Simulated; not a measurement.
**Ga2SSe bilayer (AA') in a perpendicular field**

What dipole does a perpendicular field induce in the Ga2SSe bilayer (AA'), and does the gap follow? A positive field points along +c.

Main program and level: unnamed code; plane-wave DFT, PBE-D3(BJ), built-in PAW, in the first sound run; inputs show where later runs differ.

**1. The structure**

The cell holds 8 atoms: 2 Se, 4 Ga and 2 S. Its edges and angles: a = 3.705 Å, b = 3.705 Å, c = 55.009 Å, α = 90.0°, β = 90.0°, γ = 120.0°. Regions: layer 1: Ga2SSe, 4 atoms (1 Se, 2 Ga and 1 S); layer 2: Ga2SSe, 4 atoms (1 Se, 2 Ga and 1 S). Vacuum lies along c.

**2. Relaxation**

The starting cell is a guess, so the in-plane lattice and the atoms are relaxed first, with the slab cut off from its images along the normal.

File input.yaml:

```yaml
crystal:
  lattice:
    - [3.705, 0.0, 0.0]
    - [-1.8525, 3.208624121, 0.0]
    - [0.0, 0.0, 55.009350595]
  atoms:
    - { symbol: Se, position: [0.3333333333, 0.6666666667, 0.3908426434] }
    - { symbol: Ga, position: [0.0, 0.0, 0.4125570936] }
    - { symbol: Ga, position: [0.0, 0.0, 0.4569131889] }
    - { symbol: S, position: [0.3333333333, 0.6666666667, 0.4722774404] }
    - { symbol: Se, position: [0.0, 0.0, 0.5277225596] }
    - { symbol: Ga, position: [0.3333333333, 0.6666666667, 0.5494370098] }
    - { symbol: Ga, position: [0.3333333333, 0.6666666667, 0.5937931051] }
    - { symbol: S, position: [0.0, 0.0, 0.6091573566] }
  periodic: [true, true, false]
kpoints:
  mp_grid: { grid: [12, 12, 1] }
hamiltonian:
  xc: pbe
  dispersion: d3bj
scf:
  occupations: { method: fermi_dirac, width: 0.05 }
  convergence: { dr2_threshold: 1.0e-09 }
relax:
  f_tol: 0.004
  max_steps: 90
  cell: {}
output:
  write_potential: true
  write_density: true
  volumetric_format: npy
```

The run is started by

```bash
$ dft run input.yaml --threads 4 --pin off --max-ram 12288MiB --backend cpu --events-out ev --progress --plain --runs-dir out
```

Numbers of over 12 decimals in the logs are rounded to 6 here.

Output:

```text
Warning: relax.cell: scf.convergence.dr2_threshold = 1e-9 eV is looser than the 1.65148840865e-10 eV advised for a relaxation that steers and ends on the stress (1e-10 eV for each atom of the cell: 8, times the square of relax.cell.stress_2d_tol = 0.05 N/m over 22.0 Å (the atoms' height at the walk's start and 5 Å past either face), 2.272e-2 GPa, over a crystal's default 0.05). What an SCF threshold leaves in a stress goes as its square root, and in the free energy as the threshold itself, and one threshold admits the most on a small cell: [figures from the program's tests cut] Set scf.convergence.dr2_threshold to 1.65148840865e-10 eV or tighter. [rest of the remark cut]
Engine: dft, aarch64-unknown-linux-gnu
Pseudopotentials: kind: paw
Pseudopotential: Se, paw, valence charge 16, recommended cutoff 420 eV (normal), Se.paw
Pseudopotential: Ga, paw, valence charge 13, recommended cutoff 420 eV (normal), Ga.paw
Pseudopotential: S, paw, valence charge 6, recommended cutoff 420 eV (normal), S.paw
Functional definition: PBE
  parameter kappa = 0.804
  parameter beta = 0.066725
  exchange = pbe_x(kappa = kappa, mu = beta*pi^2/3)
  correlation = pbe_c(beta = beta)
Crystal: 8 atoms, lattice volume = 653.949 Å³
Basis set: ecut = 420 eV, 12831 PW (Γ), exchange–correlation on 50×50×750 points (8 copies of the dense FFT grid, shifted against one another)
Bands: 58, of which v1, the nominal top of the filled ones, is band 48 counted from 1 (47 counted from 0)
Symmetry: 6 space group operations
Space group: P3m1 (ITA 156), of the structure as read, at distance tolerance 8.7e-5 Å
k-points: 19 of 144 (time reversal used)
Non-local potential: Se, projectors of the file, l = 0: 2, l = 1: 2, l = 2: 3, l = 3: 1
Non-local potential: Ga, projectors of the file, l = 0: 2, l = 1: 2, l = 2: 3, l = 3: 1
Non-local potential: S, projectors of the file, l = 0: 2, l = 1: 2, l = 2: 2
PAW form: soft (Blöchl's): semilocal exchange-correlation on the pseudo side does not see the compensation charge
PAW one-centre angular grid: Se, 590 points (default); XC on 64 Gauss nodes
PAW one-centre angular grid: Ga, 590 points (default); XC on 64 Gauss nodes
PAW one-centre angular grid: S, 110 points (default); XC on 64 Gauss nodes
Initial density: superposition of atomic densities (neutral atoms: chi_scale 0, normalization atom), corrected by the library's trained network
Initial wavefunctions: pseudopotential atomic-orbital guess
Functional: x = pbe(κ = 0.804, μ = 0.219515), c = pbe(β = 0.066725)
SCF iter   1: F=—  HF=-27880.917310 eV  |F-HF|=—  |Δ(HF+E_count)|=         —  Δρ=1.11e-3  dr2=2.63e-2  ethr=1.77e-3  ⟨swp⟩=11.1  Hψ=5853  notcnv=0  defer=10
preconditioner: auto → Resta (q_TF=auto, 1.982 Å⁻¹)  ε∞=1.8  [insulator: Δε(μ)=1.173 eV  Ē_g=14.410 eV  σ=0.050 eV  W_gap=1.00  n_scr=64 (ndim 8)  ℏωp=12.7 eV  f_vac=0.717  D(μ)=0.00/eV (n_scr^D=0)  ε∞_Penn≈1.8  vacuum switching on, ρ_ref=1.5e-2 e/Å³]
SCF iter   2: F=—  HF=-27880.917842 eV  |F-HF|=—  |Δ(HF+E_count)|=   5.32e-4  Δρ=6.91e-4  dr2=3.93e-2  ethr=2.74e-5  ⟨swp⟩=3.5  Hψ=2492  notcnv=0  defer=84
SCF iter   3: F=—  HF=-27880.913991 eV  |F-HF|=—  |Δ(HF+E_count)|=   3.85e-3  Δρ=3.52e-4  dr2=3.73e-3  ethr=2.74e-5  ⟨swp⟩=2.5  Hψ=1293  notcnv=0  defer=84
SCF iter   4: F=—  HF=-27880.914140 eV  |F-HF|=—  |Δ(HF+E_count)|=   1.49e-4  Δρ=1.52e-4  dr2=3.75e-4  ethr=3.89e-6  ⟨swp⟩=2.2  Hψ=1445  notcnv=0  defer=77
SCF iter   5: F=—  HF=-27880.914307 eV  |F-HF|=—  |Δ(HF+E_count)|=   1.67e-4  Δρ=7.65e-5  dr2=1.96e-4  ethr=3.91e-7  ⟨swp⟩=3.2  Hψ=1546  notcnv=0  defer=77
SCF iter   6: F=—  HF=-27880.914323 eV  |F-HF|=—  |Δ(HF+E_count)|=   1.56e-5  Δρ=4.15e-5  dr2=1.33e-5  ethr=2.04e-7  ⟨swp⟩=2.3  Hψ=1187  notcnv=0  defer=77
SCF iter   7: F=—  HF=-27880.914334 eV  |F-HF|=—  |Δ(HF+E_count)|=   1.10e-5  Δρ=1.92e-5  dr2=1.79e-6  ethr=1.38e-8  ⟨swp⟩=2.9  Hψ=1854  notcnv=0  defer=77
SCF iter   8: F=—  HF=-27880.914315 eV  |F-HF|=—  |Δ(HF+E_count)|=   1.92e-5  Δρ=7.31e-6  dr2=2.93e-7  ethr=1.87e-9  ⟨swp⟩=2.9  Hψ=2193  notcnv=0  defer=78
SCF iter   9: F=—  HF=-27880.914315 eV  |F-HF|=—  |Δ(HF+E_count)|=   2.46e-7  Δρ=2.12e-6  dr2=2.81e-8  ethr=3.05e-10  ⟨swp⟩=2.5  Hψ=1922  notcnv=0  defer=78
SCF iter  10: F=—  HF=-27880.914315 eV  |F-HF|=—  |Δ(HF+E_count)|=   6.70e-8  Δρ=6.51e-7  dr2=5.39e-9  ethr=2.93e-11  ⟨swp⟩=2.8  Hψ=1960  notcnv=0  defer=78
SCF iter  11: F=—  HF=-27880.914315 eV  |F-HF|=—  |Δ(HF+E_count)|=   8.49e-9  Δρ=2.66e-7  dr2=1.41e-9  ethr=5.61e-12  ⟨swp⟩=3.1  Hψ=2156  notcnv=0  defer=78
SCF iter  12: F=-27880.914315 eV  HF=-27880.914315 eV  |F-HF|=4.80e-10  |Δ(HF+E_count)|=  8.91e-10  Δρ=1.26e-7  dr2=7.18e-10  ethr=1.04e-12  ⟨swp⟩=9.6  Hψ=7457  notcnv=0
SCF 1 converged in 12 iterations: F = -27880.914315 eV  dr2 = 7.18e-10
  greatest PAW one-centre occupation: 1.000 electrons in one spin orbital (limit 2), on the Se atom at site 4 (counted from 0), in its partial waves of l = 2
relax step   1: F+E_penalty+E_count = -27880.91431514 eV  Δ(F+E_penalty+E_count) = +0.000e0 eV  max|allowed force component| = 1.365e0 eV/Å  Δτ_max = 0.0000 Å  P = +3.473 N/m  Ω = 653.949 Å³  fix = [c, alpha, beta]  reactions: c +0.000 N/m  (12 SCF iters, accepted)
Crystal: 8 atoms, lattice volume = 643.695 Å³
Basis set: ecut = 420 eV, 12543 PW (Γ), exchange–correlation on 50×50×750 points (8 copies of the dense FFT grid, shifted against one another)
Initial density: handed on by an earlier stage of this run
Initial wavefunctions: those handed on with the density
iter 1 solved again at ethr=2.14e-4 eV; its pass at ethr=3.10e-3 eV (dr2=2.06e-1 eV) is discarded
SCF iter   1: F=—  HF=-27881.205164 eV  |F-HF|=—  |Δ(HF+E_count)|=         —  Δρ=4.01e-3  dr2=1.94e-1  ethr=2.14e-4  ⟨swp⟩=3.5  Hψ=6298  notcnv=0
preconditioner: auto → Resta (q_TF=auto, 1.987 Å⁻¹)  ε∞=1.8  [insulator: Δε(μ)=1.527 eV  Ē_g=14.296 eV  σ=0.050 eV  W_gap=1.00  n_scr=52 (ndim 8)  ℏωp=12.8 eV  f_vac=0.711  D(μ)=0.00/eV (n_scr^D=0)  ε∞_Penn≈1.8  vacuum switching on, ρ_ref=1.5e-2 e/Å³]
SCF iter   2: F=—  HF=-27881.203425 eV  |F-HF|=—  |Δ(HF+E_count)|=   1.74e-3  Δρ=2.64e-3  dr2=2.63e-1  ethr=2.02e-4  ⟨swp⟩=5.3  Hψ=2320  notcnv=0  defer=28
SCF iter   3: F=—  HF=-27881.177691 eV  |F-HF|=—  |Δ(HF+E_count)|=   2.57e-2  Δρ=1.72e-3  dr2=3.43e-2  ethr=2.02e-4  ⟨swp⟩=4.5  Hψ=2107  notcnv=0  defer=66
SCF iter   4: F=—  HF=-27881.173523 eV  |F-HF|=—  |Δ(HF+E_count)|=   4.17e-3  Δρ=7.99e-4  dr2=3.51e-3  ethr=3.57e-5  ⟨swp⟩=2.8  Hψ=1731  notcnv=0  defer=67
SCF iter   5: F=—  HF=-27881.173307 eV  |F-HF|=—  |Δ(HF+E_count)|=   2.16e-4  Δρ=1.77e-4  dr2=3.05e-4  ethr=3.66e-6  ⟨swp⟩=2.5  Hψ=1602  notcnv=0  defer=66
[...]
SCF 3 converged in 13 iterations: F = -27881.188615 eV  dr2 = 5.41e-10
relax step   3: F+E_penalty+E_count = -27881.18861503 eV  Δ(F+E_penalty+E_count) = -1.532e-2 eV  max|allowed force component| = 1.419e-1 eV/Å  Δτ_max = 0.1948 Å  P = -0.019 N/m  Ω = 645.941 Å³  energy of the carried Pulay correction = +4.457e-4 eV  fix = [c, alpha, beta]  reactions: c -0.000 N/m  (13 SCF iters, accepted)
[...]
relax step   4: F+E_penalty+E_count = -27881.18520324 eV  Δ(F+E_penalty+E_count) = +3.412e-3 eV  max|allowed force component| = 2.731e-1 eV/Å  Δτ_max = 0.0356 Å  P = -0.554 N/m  Ω = 645.078 Å³  energy of the carried Pulay correction = +4.941e-4 eV  fix = [c, alpha, beta]  (11 SCF iters, rejected (line search))
[...]
relax step   5: F+E_penalty+E_count = -27881.19108706 eV  Δ(F+E_penalty+E_count) = -2.472e-3 eV  max|allowed force component| = 2.218e-2 eV/Å  Δτ_max = 0.0170 Å  P = -0.073 N/m  Ω = 645.690 Å³  energy of the carried Pulay correction = +4.598e-4 eV  fix = [c, alpha, beta]  reactions: c -0.000 N/m  (11 SCF iters, accepted)
[...]
relax step   6: F+E_penalty+E_count = -27881.19278119 eV  Δ(F+E_penalty+E_count) = -1.694e-3 eV  max|allowed force component| = 1.176e-2 eV/Å  Δτ_max = 0.0396 Å  P = -0.005 N/m  Ω = 645.343 Å³  energy of the carried Pulay correction = +4.792e-4 eV  fix = [c, alpha, beta]  reactions: c -0.000 N/m  (10 SCF iters, accepted)
[...]
relax step   7: F+E_penalty+E_count = -27881.19289108 eV  Δ(F+E_penalty+E_count) = -1.099e-4 eV  max|allowed force component| = 4.068e-3 eV/Å  Δτ_max = 0.0160 Å  P = +0.013 N/m  Ω = 645.577 Å³  energy of the carried Pulay correction = +4.661e-4 eV  fix = [c, alpha, beta]  reactions: c +0.000 N/m  (9 SCF iters, accepted)
[...]
relax step   8: F+E_penalty+E_count = -27881.19289299 eV  Δ(F+E_penalty+E_count) = -1.917e-6 eV  max|allowed force component| = 4.946e-4 eV/Å  Δτ_max = 0.0019 Å  P = +0.002 N/m  Ω = 645.601 Å³  energy of the carried Pulay correction = +4.647e-4 eV  fix = [c, alpha, beta]  reactions: c +0.000 N/m  (8 SCF iters, accepted)
Initial wavefunctions: pseudopotential atomic-orbital guess (no wavefunctions were taken with the density)
iter 1 solved again at ethr=1.31e-7 eV; its pass at ethr=3.10e-3 eV (dr2=1.25e-4 eV) is discarded
SCF iter   1: F=—  HF=-27881.192448 eV  |F-HF|=—  |Δ(HF+E_count)|=         —  Δρ=7.15e-6  dr2=1.11e-7  ethr=1.31e-7  ⟨swp⟩=5.9  Hψ=10715  notcnv=0
preconditioner: auto → Resta (q_TF=auto, 1.986 Å⁻¹)  ε∞=1.8  [insulator: Δε(μ)=1.717 eV  Ē_g=14.270 eV  σ=0.050 eV  W_gap=1.00  n_scr=64 (ndim 8)  ℏωp=12.7 eV  f_vac=0.708  D(μ)=0.00/eV (n_scr^D=0)  ε∞_Penn≈1.8  vacuum switching on, ρ_ref=1.5e-2 e/Å³]
SCF iter   2: F=—  HF=-27881.192447 eV  |F-HF|=—  |Δ(HF+E_count)|=   1.84e-6  Δρ=5.98e-6  dr2=9.82e-8  ethr=1.16e-10  ⟨swp⟩=3.8  Hψ=3196  notcnv=0
SCF iter   3: F=—  HF=-27881.192447 eV  |F-HF|=—  |Δ(HF+E_count)|=   3.56e-8  Δρ=9.90e-7  dr2=2.41e-8  ethr=1.02e-10  ⟨swp⟩=2.0  Hψ=1824  notcnv=0
SCF iter   4: F=—  HF=-27881.192447 eV  |F-HF|=—  |Δ(HF+E_count)|=   3.66e-9  Δρ=7.66e-7  dr2=4.60e-8  ethr=2.51e-11  ⟨swp⟩=2.9  Hψ=2076  notcnv=0
SCF iter   5: F=-27881.192447 eV  HF=-27881.192447 eV  |F-HF|=4.04e-10  |Δ(HF+E_count)|=   4.51e-9  Δρ=2.04e-7  dr2=2.79e-10  ethr=1.04e-12  ⟨swp⟩=13.1  Hψ=9120  notcnv=0
SCF 9 converged in 5 iterations: F = -27881.192447 eV  dr2 = 2.79e-10
relax step   9: F+E_penalty+E_count = -27881.19244664 eV  Δ(F+E_penalty+E_count) = +4.464e-4 eV  max|allowed force component| = 5.131e-4 eV/Å  Δτ_max = 0.0000 Å  P = +0.001 N/m  Ω = 645.601 Å³  fix = [c, alpha, beta]  reactions: c +0.000 N/m  stress off target by 1.33e-3 N/m on what of the cell is left free  SCF on the basis re-selected at this cell (its energy is not comparable with the rows above)  (5 SCF iters)
basis re-selected at this cell: Δ(F+E_penalty+E_count) = +4.464e-4 eV, ΔP = -0.001 N/m vs the last step (what re-selecting the basis moved, of the pressure what is left beyond the Pulay correction that the steps carried, after the strain that the cell walked since its last selection, with what the two solves' SCF thresholds leave and, on support functions, any second-order correction that the steps lacked; it is no m [...]
WARN: The output density's exchange-correlation potential varies sharply where the density is thin. Do not read a vacuum level from v_tot or v_xc, or from such a field of the output density. On a cell that repeats whose density bears no net charge and no dipole along the vacuum's axis use v_es (v_loc + v_h of the components); under efield.dipole_correction with no amplitude use v_es + v_field, which holds any externa [...]
SCF converged after 5 iterations
Free energy (F): -27881.192447 eV
Harris-Foulkes:  -27881.192447 eV  (|F-HF|=4.04e-10)
Internal energy: -27881.192447 eV  (E = F + TS)
E sigma→0 (E₀):  -27881.192447 eV
Fermi energy:    -4.788032 eV
--- Per-component energies (eV) ---
  E_band       = -2257.843578
  E_kinetic    = 911.559454
  E_local      = -636397.239524  (includes V_loc(G=0)·N_el)
  E_nonlocal   = 565.112921
  E_hartree    = 317240.902558
  E_xc         = -677.884943
  E_vxc        = -601.547813  (∫ρ·V_xc dr)
  E_paw        = -12978.939599  (= ΣΔE_a)
  E_vpaw       = -1217.539583  (= ΣTr[D̂ρ^β])
  E_aug_tail   = -0.001576  (compensation charges beyond the density's cutoff)
  E_ewald      = 303457.279079
  E_disp       = -1.980818  (pairwise vdW)
  E_smearing   = -0.000000  (= −TS)
  E_closure    = -0.000000  (closes the sum)
  Σ components = -27881.192447   (vs F -27881.192447, Δ=0.00e0)
--- Forces (eV/Å), atoms counted from 1 ---
  atom   1  Se     0.00000000    -0.00000000    -0.00023994
  atom   2  Ga     0.00000000     0.00000000     0.00051315
  atom   3  Ga    -0.00000000     0.00000000    -0.00021952
  atom   4  S      0.00000000    -0.00000000    -0.00002402
  atom   5  Se    -0.00000000     0.00000000    -0.00017720
  atom   6  Ga     0.00000000    -0.00000000     0.00038659
  atom   7  Ga     0.00000000    -0.00000000    -0.00027312
  atom   8  S     -0.00000000     0.00000000     0.00003413
  max |Σ_I F_I| component: 6.25e-8 eV/Å
--- 2D stress c σ (N/m, compression-positive) ---
        0.001325      -0.000000       0.000000
       -0.000000       0.001325       0.000000
        0.000000       0.000000       0.000000
  P = ½ c Tr σ = 0.0013 N/m
--- Band table (eV; the first three rows and the last of 19) ---
  k-point 0: bands = [... 44 lower, -6.2603, -6.0625, -6.0625, -5.7315, -3.9725, -3.4582, -2.7654, -2.4686, ... 6 higher]
  k-point 1: bands = [... 44 lower, -6.3822, -6.2696, -6.1835, -5.6898, -3.5368, -3.1092, -2.3343, -2.0488, ... 6 higher]
  k-point 2: bands = [... 44 lower, -6.6824, -6.4817, -6.2441, -5.7484, -2.9704, -2.6739, -2.4465, -2.1684, ... 6 higher]
  k-point 18: bands = [... 44 lower, -7.6902, -7.6761, -7.2940, -7.2906, -3.5745, -3.2108, -2.5557, -2.3221, ... 6 higher]
  the weakly bound empty levels are not read free of the cell's end (no_gap_told)
--- Relaxed structure (8 steps of the walk, 7 accepted, 1 SCFs on fresh bases) ---
  F+E_penalty+E_count = -27881.19244664 eV   max|allowed force component| = 5.131e-4 eV/Å   (the final SCF, on the basis selected at the relaxed cell)
  cell:  # Å, volume = 645.6010 Å³
    - [3.681277, 1.7558331085273464e-18, 0]
    - [-1.840639, 3.188080, 0]
    - [0, 0, 55.009350595]
  atoms:
    - { symbol: Se, position: [0.333333, 0.666667, 0.386453] }
    - { symbol: Ga, position: [-9.56606493147316e-18, -2.7755575615628904e-17, 0.408657] }
    - { symbol: Ga, position: [-9.276285458117089e-18, -2.7755575615628904e-17, 0.453131] }
    - { symbol: S, position: [0.333333, 0.666667, 0.472151] }
    - { symbol: Se, position: [4.254301556199294e-18, -2.7755575615628907e-17, 0.529457] }
    - { symbol: Ga, position: [0.333333, 0.666667, 0.551602] }
    - { symbol: Ga, position: [0.333333, 0.666667, 0.596084] }
    - { symbol: S, position: [1.4735552971490527e-17, -2.7755575615628926e-17, 0.615165] }
```

Run time: 2.9 min. Hardware: 4 threads of Arm Neoverse V2, shared host; peak memory 1.4 GiB; 12 min of CPU time.

Relaxation path:

```tsv
step	energy less that of the first step (eV)	largest force component (eV/Å)	volume (Å³)
1	0.0000	1.3646	653.95
2	-0.2590	0.2616	643.69
3	-0.2743	0.1419	645.94
4	-0.2709	0.2731	645.08
5	-0.2768	0.0222	645.69
6	-0.2785	0.0118	645.34
7	-0.2786	0.0041	645.58
8	-0.2786	0.0005	645.60
9*	-0.2781	0.0005	645.60
```

Relaxation steps marked * repeat the geometry before them on a plane-wave basis chosen anew for their cell, so energy and pressure can jump there. Relaxation step 4 was tried and not accepted.

The run keeps the 6 symmetry operations that it works with, so distortions that break them were not tested.

```tsv
cell as run	before	after	change
a (Å)	3.705	3.681	-0.6 %
b (Å)	3.705	3.681	-0.6 %
```

The atoms that moved most (Å, along periodic axes as changes of fractional coordinates times the final cell, across vacuum about the mean position):

```tsv
atom	dx	dy	dz	length
S8	0.000	0.000	0.330	0.330
Se1	0.000	0.000	-0.241	0.241
Ga2	0.000	0.000	-0.215	0.215
Ga3	0.000	0.000	-0.208	0.208
Ga7	0.000	0.000	0.126	0.126
Ga6	0.000	0.000	0.119	0.119
Se5	0.000	0.000	0.095	0.095
S4	0.000	0.000	-0.007	0.007
```

The lattice constant a goes from 3.705 to 3.681 Å.

(Part 1 of 3 ends here.)

[Logs are printed without paths, hosts, clocks, repeated set-up lines and the standing remarks that a program may print on its own settings, such as how far it seeks lower states.]

[Hosts, paths, dates, database ids (printed as entryN), source tags and the programs' standing remarks are cut or masked in the printed files.]

[Maps of the electrostatic potential energy from the program leave out the sawtooth potential of an applied field or a dipole correction, so their vacuum need not be flat; planar profiles and work functions include it.]
